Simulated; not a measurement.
**Li(110) slab, 5 layers: phonon inputs changed**

Aim: a phonon run on Li(110) slab, 5 layers at the usual settings, then tests of other inputs against it.

Main program and level: unnamed code; DFT PBEsol, scalar-relativistic, plane waves, PAW; PAW set soft_1.

### 1. Starting point

The cell holds 5 atoms: 5 Li. Its edges and angles: a = 3.026 Å, b = 3.026 Å, c = 43.542 Å, α = 90.0°, β = 90.0°, γ = 65.5°. Vacuum lies along c.

### 2. Linear response at the zone centre

The cell comes from relaxations at this level that are not shown. The zone centre comes first: it holds the modes that light can see, as far as symmetry allows. No field response is asked, since the mesh shows no gap.

input.yaml reads:

```yaml
crystal:
  lattice:
    - [1.6378411399, 2.5445227772, 0.0]
    - [-1.6378411399, 2.5445227772, 0.0]
    - [0.0, 0.0, 43.542428472]
  atoms:
    - { symbol: Li, position: [0.0, 0.0, 0.1521231316] }
    - { symbol: Li, position: [0.5, 0.5, 0.2063741612] }
    - { symbol: Li, position: [0.0, 0.0, 0.2626313093] }
    - { symbol: Li, position: [0.5, 0.5, 0.3188884574] }
    - { symbol: Li, position: [0.0, 0.0, 0.373139487] }
  periodic: [true, true, false]
kpoints:
  mp_grid: { grid: [12, 12, 1] }
hamiltonian:
  xc: pbesol
  pseudopotentials: { kind: paw, paw: { folder: soft_1 }, xc_functional: pbe }
scf:
  occupations: { method: methfessel_paxton, width: 0.2 }
output:
  eigenvalues: true
phonons:
  method: dfpt
```

The run is started by

```
> dft run input.yaml --threads 8 --pin off --max-ram 16384MiB --backend cpu --events-out ev --progress --plain --runs-dir out
```

Numbers of over 12 decimals in the logs are rounded to 6 here.

What it wrote:

```text
Warning: crystal.symmetry: narrowed to the stabiliser of the run's FFT grids — unitary ops 8 → 4. A phonons.method: dfpt run fills in the rows of the dynamical matrix that it does not solve by its symmetry operations, which is exact only for operations that map its FFT grids onto themselves: filled in by any other, the frequencies could depend on the order in which like atoms are typed, or, by more than the grids' own error, on where the crystal sits among the grids' points. Excluded: 4 operations. The run can therefore solve more perturbations, solve them on more k-points, or both, and cost more. [rest of the remark cut]
Engine: dft, aarch64-unknown-linux-gnu
Pseudopotentials: kind: paw
Pseudopotential: Li, paw, valence charge 3, recommended cutoff 420 eV (normal), soft_1/Li.paw
Functional definition: PBEsol
  exchange = pbesol_x
  correlation = pbesol_c
Crystal: 5 atoms, lattice volume = 362.928 Å³
Basis set: ecut = 420 eV, 7045 PW (Γ), exchange–correlation on 48×48×600 points (8 copies of the dense FFT grid, shifted against one another)
Bands: 13, of which v1, the nominal top of the filled ones, is band 8 counted from 1 (7 counted from 0)
Symmetry: 8 space group operations
k-points: 43 of 144 (irreducible under 4 space group operations)
Non-local potential: Li, projectors of the file, l = 0: 3, l = 1: 2, l = 2: 1
PAW form: soft (Blöchl's): semilocal exchange-correlation on the pseudo side does not see the compensation charge
PAW one-centre angular grid: Li, 110 points (default); XC on 64 Gauss nodes
Initial density: superposition of atomic densities (neutral atoms: chi_scale 0, normalization atom)
Initial wavefunctions: pseudopotential atomic-orbital guess
Functional: x = pbesol(κ = 0.804, μ = 0.123457), c = pbesol(β = 0.046)
SCF iter   1: F=—  HF=-1015.316957 eV  |F-HF|=—  |Δ(HF+E_count)|=         —  Δρ=7.53e-3  dr2=7.06e0  ethr=3.10e-3  ⟨swp⟩=12.2  Hψ=5817  notcnv=0
preconditioner: auto → LDOS  [metal: Δε(μ)=0.047 eV  Ē_g=4.211 eV  σ=0.200 eV  W_gap=0.19  n_scr=22 (ndim 8)  ℏωp=4.4 eV  f_vac=0.638  D(μ)=1.84/eV (n_scr^D=12)  β→1.0]
SCF iter   2: F=—  HF=-1015.871387 eV  |F-HF|=—  |Δ(HF+E_count)|=   5.54e-1  S|Δr|=    0.00e0  Δρ=1.30e-2  dr2=2.68e1  ethr=3.10e-3  ⟨swp⟩=7.5  Hψ=6616  notcnv=0  recentre
automatic band count: the SCF goes on with 18 bands, as 13 were too few: the levels above may hold too much charge
SCF iter   3: F=—  HF=-1014.545125 eV  |F-HF|=—  |Δ(HF+E_count)|=    1.33e0  S|Δr|=    0.00e0  Δρ=2.97e-3  dr2=1.12e0  ethr=3.10e-3  ⟨swp⟩=5.7  Hψ=2208  notcnv=0  defer=96
SCF iter   4: F=—  HF=-1014.455952 eV  |F-HF|=—  |Δ(HF+E_count)|=   8.92e-2  S|Δr|=    0.00e0  Δρ=1.25e-3  dr2=1.62e-1  ethr=3.10e-3  ⟨swp⟩=3.0  Hψ=1369  notcnv=0  defer=109
SCF iter   5: F=—  HF=-1014.446703 eV  |F-HF|=—  |Δ(HF+E_count)|=   9.25e-3  S|Δr|=    0.00e0  Δρ=2.26e-4  dr2=2.37e-3  ethr=1.08e-3  ⟨swp⟩=1.6  Hψ=841  notcnv=0  defer=108
SCF iter   6: F=—  HF=-1014.446390 eV  |F-HF|=—  |Δ(HF+E_count)|=   3.14e-4  S|Δr|=    0.00e0  Δρ=1.11e-4  dr2=1.37e-3  ethr=1.58e-5  ⟨swp⟩=1.7  Hψ=779  notcnv=0  defer=108
SCF iter   7: F=—  HF=-1014.446291 eV  |F-HF|=—  |Δ(HF+E_count)|=   9.92e-5  S|Δr|=    0.00e0  Δρ=3.54e-5  dr2=1.59e-4  ethr=9.10e-6  ⟨swp⟩=1.1  Hψ=669  notcnv=0  defer=108
SCF iter   8: F=—  HF=-1014.446274 eV  |F-HF|=—  |Δ(HF+E_count)|=   1.68e-5  S|Δr|=    0.00e0  Δρ=5.62e-6  dr2=5.34e-6  ethr=1.06e-6  ⟨swp⟩=1.5  Hψ=723  notcnv=0  defer=108
SCF iter   9: F=—  HF=-1014.446273 eV  |F-HF|=—  |Δ(HF+E_count)|=   4.47e-7  S|Δr|=    0.00e0  Δρ=1.67e-6  dr2=5.59e-7  ethr=3.56e-8  ⟨swp⟩=1.6  Hψ=727  notcnv=0  defer=108
SCF iter  10: F=—  HF=-1014.446264 eV  |F-HF|=—  |Δ(HF+E_count)|=   9.14e-6  S|Δr|=    0.00e0  Δρ=2.85e-7  dr2=6.57e-9  ethr=3.73e-9  ⟨swp⟩=1.5  Hψ=809  notcnv=0  defer=108
SCF iter  11: F=—  HF=-1014.446264 eV  |F-HF|=—  |Δ(HF+E_count)|=  1.48e-10  S|Δr|=    0.00e0  Δρ=3.26e-8  dr2=1.38e-11  ethr=4.38e-11  ⟨swp⟩=1.8  Hψ=745  notcnv=0  defer=108
SCF iter  12: F=-1014.446264 eV  HF=-1014.446264 eV  |F-HF|=2.00e-11  |Δ(HF+E_count)|=  9.28e-11  S|Δr|=    0.00e0  Δρ=6.37e-9  dr2=8.04e-13  ethr=1.00e-12  ⟨swp⟩=25.1  Hψ=7978  notcnv=0
SCF 1 converged in 12 iterations: F = -1014.446264 eV  dr2 = 8.04e-13
  greatest PAW one-centre occupation: 1.000 electrons in one spin orbital (limit 2), on the Li atom at site 4 (counted from 0), in its partial waves of l = 0
DFPT response loops at Γ: preconditioner auto → none (partly filled bands, converged f_vac=0.656); β = 0.50; Broyden in place of MSR1
SCF converged after 12 iterations
Stability not checked: this state was not tested for a lower state beside it, because cold or Methfessel-Paxton smearing, or corrected tetrahedra, fill the levels in a way that the test cannot read (fill_not_monotonic; see scf.lower_state_search)
Free energy (F): -1014.446264 eV
Harris-Foulkes:  -1014.446264 eV  (|F-HF|=2.00e-11)
Internal energy: -1014.447107 eV  (E = F + TS)
E sigma→0 (E₀):  -1014.446475 eV
Entropy (-TS):   0.000843 eV (0.169 meV/atom)
Fermi energy:    -3.266781 eV
--- Per-component energies (eV) ---
  E_band       = -516.675767
  E_kinetic    = 77.573759
  E_local      = -17585.935930  (includes V_loc(G=0)·N_el)
  E_nonlocal   = -98.646038
  E_hartree    = 8611.631551
  E_xc         = -39.962649
  E_vxc        = -51.802417  (∫ρ·V_xc dr)
  E_paw        = -112.658457  (= ΣΔE_a)
  E_vpaw       = -81.129422  (= ΣTr[D̂ρ^β])
  E_aug_tail   = 0.001283  (compensation charges beyond the density's cutoff)
  E_ewald      = 8133.549375
  E_smearing   = 0.000843  (= −TS)
  E_closure    = 0.000000  (closes the sum)
  Σ components = -1014.446264   (vs F -1014.446264, Δ=0.00e0)
--- Band table (eV; the first three rows and the last of 43) ---
  k-point 0: bands = [... 4 lower, -49.1898, -6.7106, -6.3331, -5.5903, -4.5904, -3.5300, -3.0046, -0.3667 (-0.3770°), ... 6 higher]
  k-point 1: bands = [... 4 lower, -49.1894, -6.6085, -6.2310, -5.4867, -4.4820, -3.4095, -2.8689, -0.2526 (-0.2615°), ... 6 higher]
  k-point 2: bands = [... 4 lower, -49.1883, -6.3018, -5.9252, -5.1777, -4.1613, -3.0541, -2.4619, 0.0631 (0.0581°), ... 6 higher]
  k-point 42: bands = [... 4 lower, -49.1771, -3.2811, -2.8435, -1.9203, -0.6298, -0.4919, -0.2619, 0.2320, ... 6 higher]
  ° read free of the cell's end (the report's vacuum.weakly_bound_levels)
--- Phonons (Γ-DFPT): 15 representative perturbations + reference, on 43 of 144 k-points (Σ response iterations 50) ---
  ASR residual: 5.531e-6 → 0.000e0 eV/Å²; symmetrization residual: 6.421e-7 eV/Å²
  The last average, over the group as it would stand without the narrowing to the FFT grids, took up to 1.829e-6 eV/Å² of the zone centre's force constants
  ASR residual per site (eV/Å²): 2.09e-6 5.36e-6 2.15e-6 5.53e-6 2.03e-6
  Γ frequencies (cm⁻¹): -55.65 -50.23 -34.73 -15.73 0.00 0.00 0.00 61.85 102.93 121.62 167.03 185.28 196.29 276.00 320.27
  non-analytic LO–TO correction: not included (Born effective charges unavailable; polar crystals: no LO–TO splitting at Γ)
```

It took 35 s on 8 threads of Arm Neoverse V2, shared host; peak memory 1.3 GiB; 4 min of CPU time.

Reading the cycles: dr2 is the Hartree energy of the density residual (eV), the measure of convergence; HF is the Harris–Foulkes estimate of the energy, which meets the free energy F at convergence.

This step gave:

```
gap on the k-mesh                                       : 0 eV
sum-rule residual before enforcement                    : 5.53e-6 eV/Å²
point group                                             : mmm
area per atom                                           : 1.667 Å²
highest optical mode at the zone centre (no LO-TO term) : 320.3 cm⁻¹
lowest optical zone-centre mode                         : -55.65 cm⁻¹
```

Patterns of degenerate modes are one choice out of their space. Modes at Γ (negative means imaginary):

```tsv
mode	frequency (cm⁻¹)	symmetry
1	-55.6	B2u
2	-50.2	B3g
3	-34.7	B2u
4	-15.7	B3g
5	0.0	acoustic
6	0.0	acoustic
7	0.0	acoustic
8	61.9	B2g
9	102.9	Ag
10	121.6	B3u
11	167.0	B2g
12	185.3	B3u
13	196.3	B1u
14	276.0	Ag
15	320.3	B1u
```

Displacements in mode 1 (-55.6 cm⁻¹), the largest set to 1:
```
Li1  0.00 -0.57  0.00
Li2  0.00  1.00  0.00
Li3  0.00 -0.85  0.00
Li4  0.00  1.00  0.00
Li5  0.00 -0.57  0.00
```

Displacements in mode 3 (-34.7 cm⁻¹), the largest set to 1:
```
Li1  0.00 -0.59  0.00
Li2  0.00  0.09  0.00
Li3  0.00  1.00  0.00
Li4  0.00  0.09  0.00
Li5  0.00 -0.59  0.00
```

Before it was imposed, the acoustic sum rule was missed by 5.5e-6 eV/Å². Small misses are needed for a sound result but don't prove that mesh and cutoff are converged. The lowest optical mode is imaginary, 55.6i cm⁻¹, so the energy falls along it.

### 3. The dispersion

Stability and thermal properties need the whole zone. Linear response on a 4×4×1 q mesh gives force constants as far as a supercell of that size would.

Edit input.yaml of step 2 so:

```diff
@@ -23 +23,6 @@
   method: dfpt
+  qmesh: [4, 4, 1]
+  temperatures: { t_max: 1000, t_step: 50 }
+  qpath:
+    path: [[0.0, 0.0, 0.0], [0.5, 0.5, 0.0], [0.6464212, 0.3535788, 0.0]]
+    npoints: 10
```

What it wrote:

```text
[...]
Crystal: 5 atoms, lattice volume = 362.928 Å³
Basis set: ecut = 420 eV, 7045 PW (Γ), exchange–correlation on 48×48×600 points (8 copies of the dense FFT grid, shifted against one another)
Bands: 13, of which v1, the nominal top of the filled ones, is band 8 counted from 1 (7 counted from 0)
Symmetry: 8 space group operations
k-points: 43 of 144 (irreducible under 4 space group operations)
[...]
SCF iter   1: F=—  HF=-1015.316957 eV  |F-HF|=—  |Δ(HF+E_count)|=         —  Δρ=7.53e-3  dr2=7.06e0  ethr=3.10e-3  ⟨swp⟩=12.2  Hψ=5817  notcnv=0
[...]
SCF iter  12: F=-1014.446264 eV  HF=-1014.446264 eV  |F-HF|=2.00e-11  |Δ(HF+E_count)|=  9.28e-11  S|Δr|=    0.00e0  Δρ=6.37e-9  dr2=8.04e-13  ethr=1.00e-12  ⟨swp⟩=25.1  Hψ=7978  notcnv=0
SCF 1 converged in 12 iterations: F = -1014.446264 eV  dr2 = 8.04e-13
[...]
phonons: the bands overlap, so this run is a metal and interpolates without the dipole-dipole term. If the crystal is really an insulator or semiconductor, its LO-TO splitting is missing
NSCF: frozen V_eff on 43 k-points
[...]
DFPT response loops at q = (0, 0, 0) (fractional): preconditioner auto → none (partly filled bands, converged f_vac=0.656); β = 0.50; Broyden in place of MSR1
[...]
SCF converged after 12 iterations
[...]
Free energy (F): -1014.446264 eV
[...]
Internal energy: -1014.447107 eV  (E = F + TS)
E sigma→0 (E₀):  -1014.446475 eV
Entropy (-TS):   0.000843 eV (0.169 meV/atom)
Fermi energy:    -3.266781 eV
[...]
--- Band table (eV; the first three rows and the last of 43) ---
  k-point 0: bands = [... 4 lower, -49.1898, -6.7106, -6.3331, -5.5903, -4.5904, -3.5300, -3.0046, -0.3667 (-0.3770°), ... 6 higher]
  k-point 1: bands = [... 4 lower, -49.1894, -6.6085, -6.2310, -5.4867, -4.4820, -3.4095, -2.8689, -0.2526 (-0.2615°), ... 6 higher]
  k-point 2: bands = [... 4 lower, -49.1883, -6.3018, -5.9252, -5.1777, -4.1613, -3.0541, -2.4619, 0.0631 (0.0581°), ... 6 higher]
  k-point 42: bands = [... 4 lower, -49.1771, -3.2811, -2.8435, -1.9203, -0.6298, -0.4919, -0.2619, 0.2320, ... 6 higher]
  ° read free of the cell's end (the report's vacuum.weakly_bound_levels)
--- Phonons (Γ-DFPT): 15 representative perturbations + reference (Σ response iterations 50) ---
  ASR residual: 5.487e-6 → 0.000e0 eV/Å²; symmetrization residual: 6.427e-7 eV/Å²
[...]
ASR residual per site (eV/Å²): 2.33e-6 5.29e-6 2.21e-6 5.49e-6 2.29e-6
[...]
--- Phonons (arbitrary-q DFPT): 7 irreducible q on the 4×4×1 mesh ---
  q = [0.0000, 0.0000, 0.0000] (star 1, of the zone-centre solve; hermiticity 8.76e-7, symmetrization 3.96e-13, taken by the last average 1.25e-6): -55.65 -50.23 -34.73 -15.73 -0.00 -0.00 0.00 61.85 102.93 121.62 167.03 185.28 196.29 276.00 320.27
  q = [0.0000, 0.2500, 0.0000] (star 4, 15 solved perturbations on 144 of 144 k-point pairs: no pair is spared here; hermiticity 5.92e-7, symmetrization 3.44e-9, taken by the last average 1.69e-6): 61.28 71.06 93.52 96.24 124.85 126.85 132.53 173.94 194.95 221.72 225.73 264.60 266.91 289.61 311.30
[...]
sum rule: each row above includes the acoustic sum rule's correction from the zone centre's row sums; it moved no ω² by more than (0.46 cm⁻¹)²
  mesh force constants: q→R imaginary residual 2.97e-18; ASR residual 5.487e-6 → 0.000e0 eV/Å²; symmetrization residual 8.882e-16 eV/Å²
  interpolated dispersion: 21 rows × 15 modes
  density of states and harmonic sums: on the 24×24×1 q-mesh, interpolated from the force constants of a 4×4×1 supercell (no non-analytic term)
  largest difference from the sums on the solved wave vectors: F 1.10e-1 eV, S 1.49e-4 and C_V 3.90e-5 eV/K
  zero-point energy: 0.193647 eV/cell   skipped modes (ω ≤ 0): 39, of them read as no rigid motion or as one in doubt: 36 (1.684e-1 modes/cell left out, lowest -55.65 cm⁻¹)   left out of the sums: 1.16e-2 of the cell's modes: C_V's classical limit lies that fraction below 3 k_B per atom; for a crystal, a wire or a layer, F and S can be off by more, and a phonons.interpolated_qmesh denser along its periods is the remedy for the sampling
```

It took 7.9 min on 8 threads; peak memory 2.2 GiB; 60 min of CPU time.

This step gave:

```yaml
sum_rule_residual_before_enforcement: 5.49e-6 eV/Å²
lowest_frequency_on_the_path: -55.65 cm⁻¹
highest_frequency_on_the_path_or_at_a_solved_wavevector: 340 cm⁻¹
lowest_mode_on_the_q_mesh_acoustic_modes_at_gamma_apart: -55.65 cm⁻¹
```

Frequencies (cm⁻¹) solved at each irreducible wavevector; negative means imaginary. Frequencies by wavevector, by row:

```tsv
q in reciprocal lattice units	star	mode 1	mode 2	mode 3	mode 4	mode 13	mode 14	mode 15
0 0 0	1	-55.6	-50.2	-34.7	-15.7	196.3	276	320.3
0 0.25 0	4	61.3	71.1	93.5	96.2	266.9	289.6	311.3
0 -0.5 0	2	91.8	107.7	127.7	134.2	315.3	323.2	324.8
0.25 0.25 0	2	-20.3	96.5	128	147.2	254.2	286	321.9
0.25 -0.5 0	4	92.3	120.4	143.6	196.9	304.5	314.5	319.6
0.25 -0.25 0	2	121.5	132.9	185	198.7	291.7	309.4	313.8
-0.5 -0.5 0	1	-36.3	88.2	180.4	200.9	327.5	327.7	339.9
```

Symmetry leaves 7 wavevectors to solve. The lowest mode among them, the acoustic zeros apart, lies at Γ and is imaginary, 55.6i cm⁻¹, so the energy falls along it.

[end of part 1 of 2]

[Logs are printed without paths, hosts, clocks, repeated set-up lines and the standing remarks that a program may print on its own settings, such as how far it seeks lower states.]

[Hosts, paths, dates, database ids (printed as entryN), source tags and the programs' standing remarks are cut or masked in the printed files.]
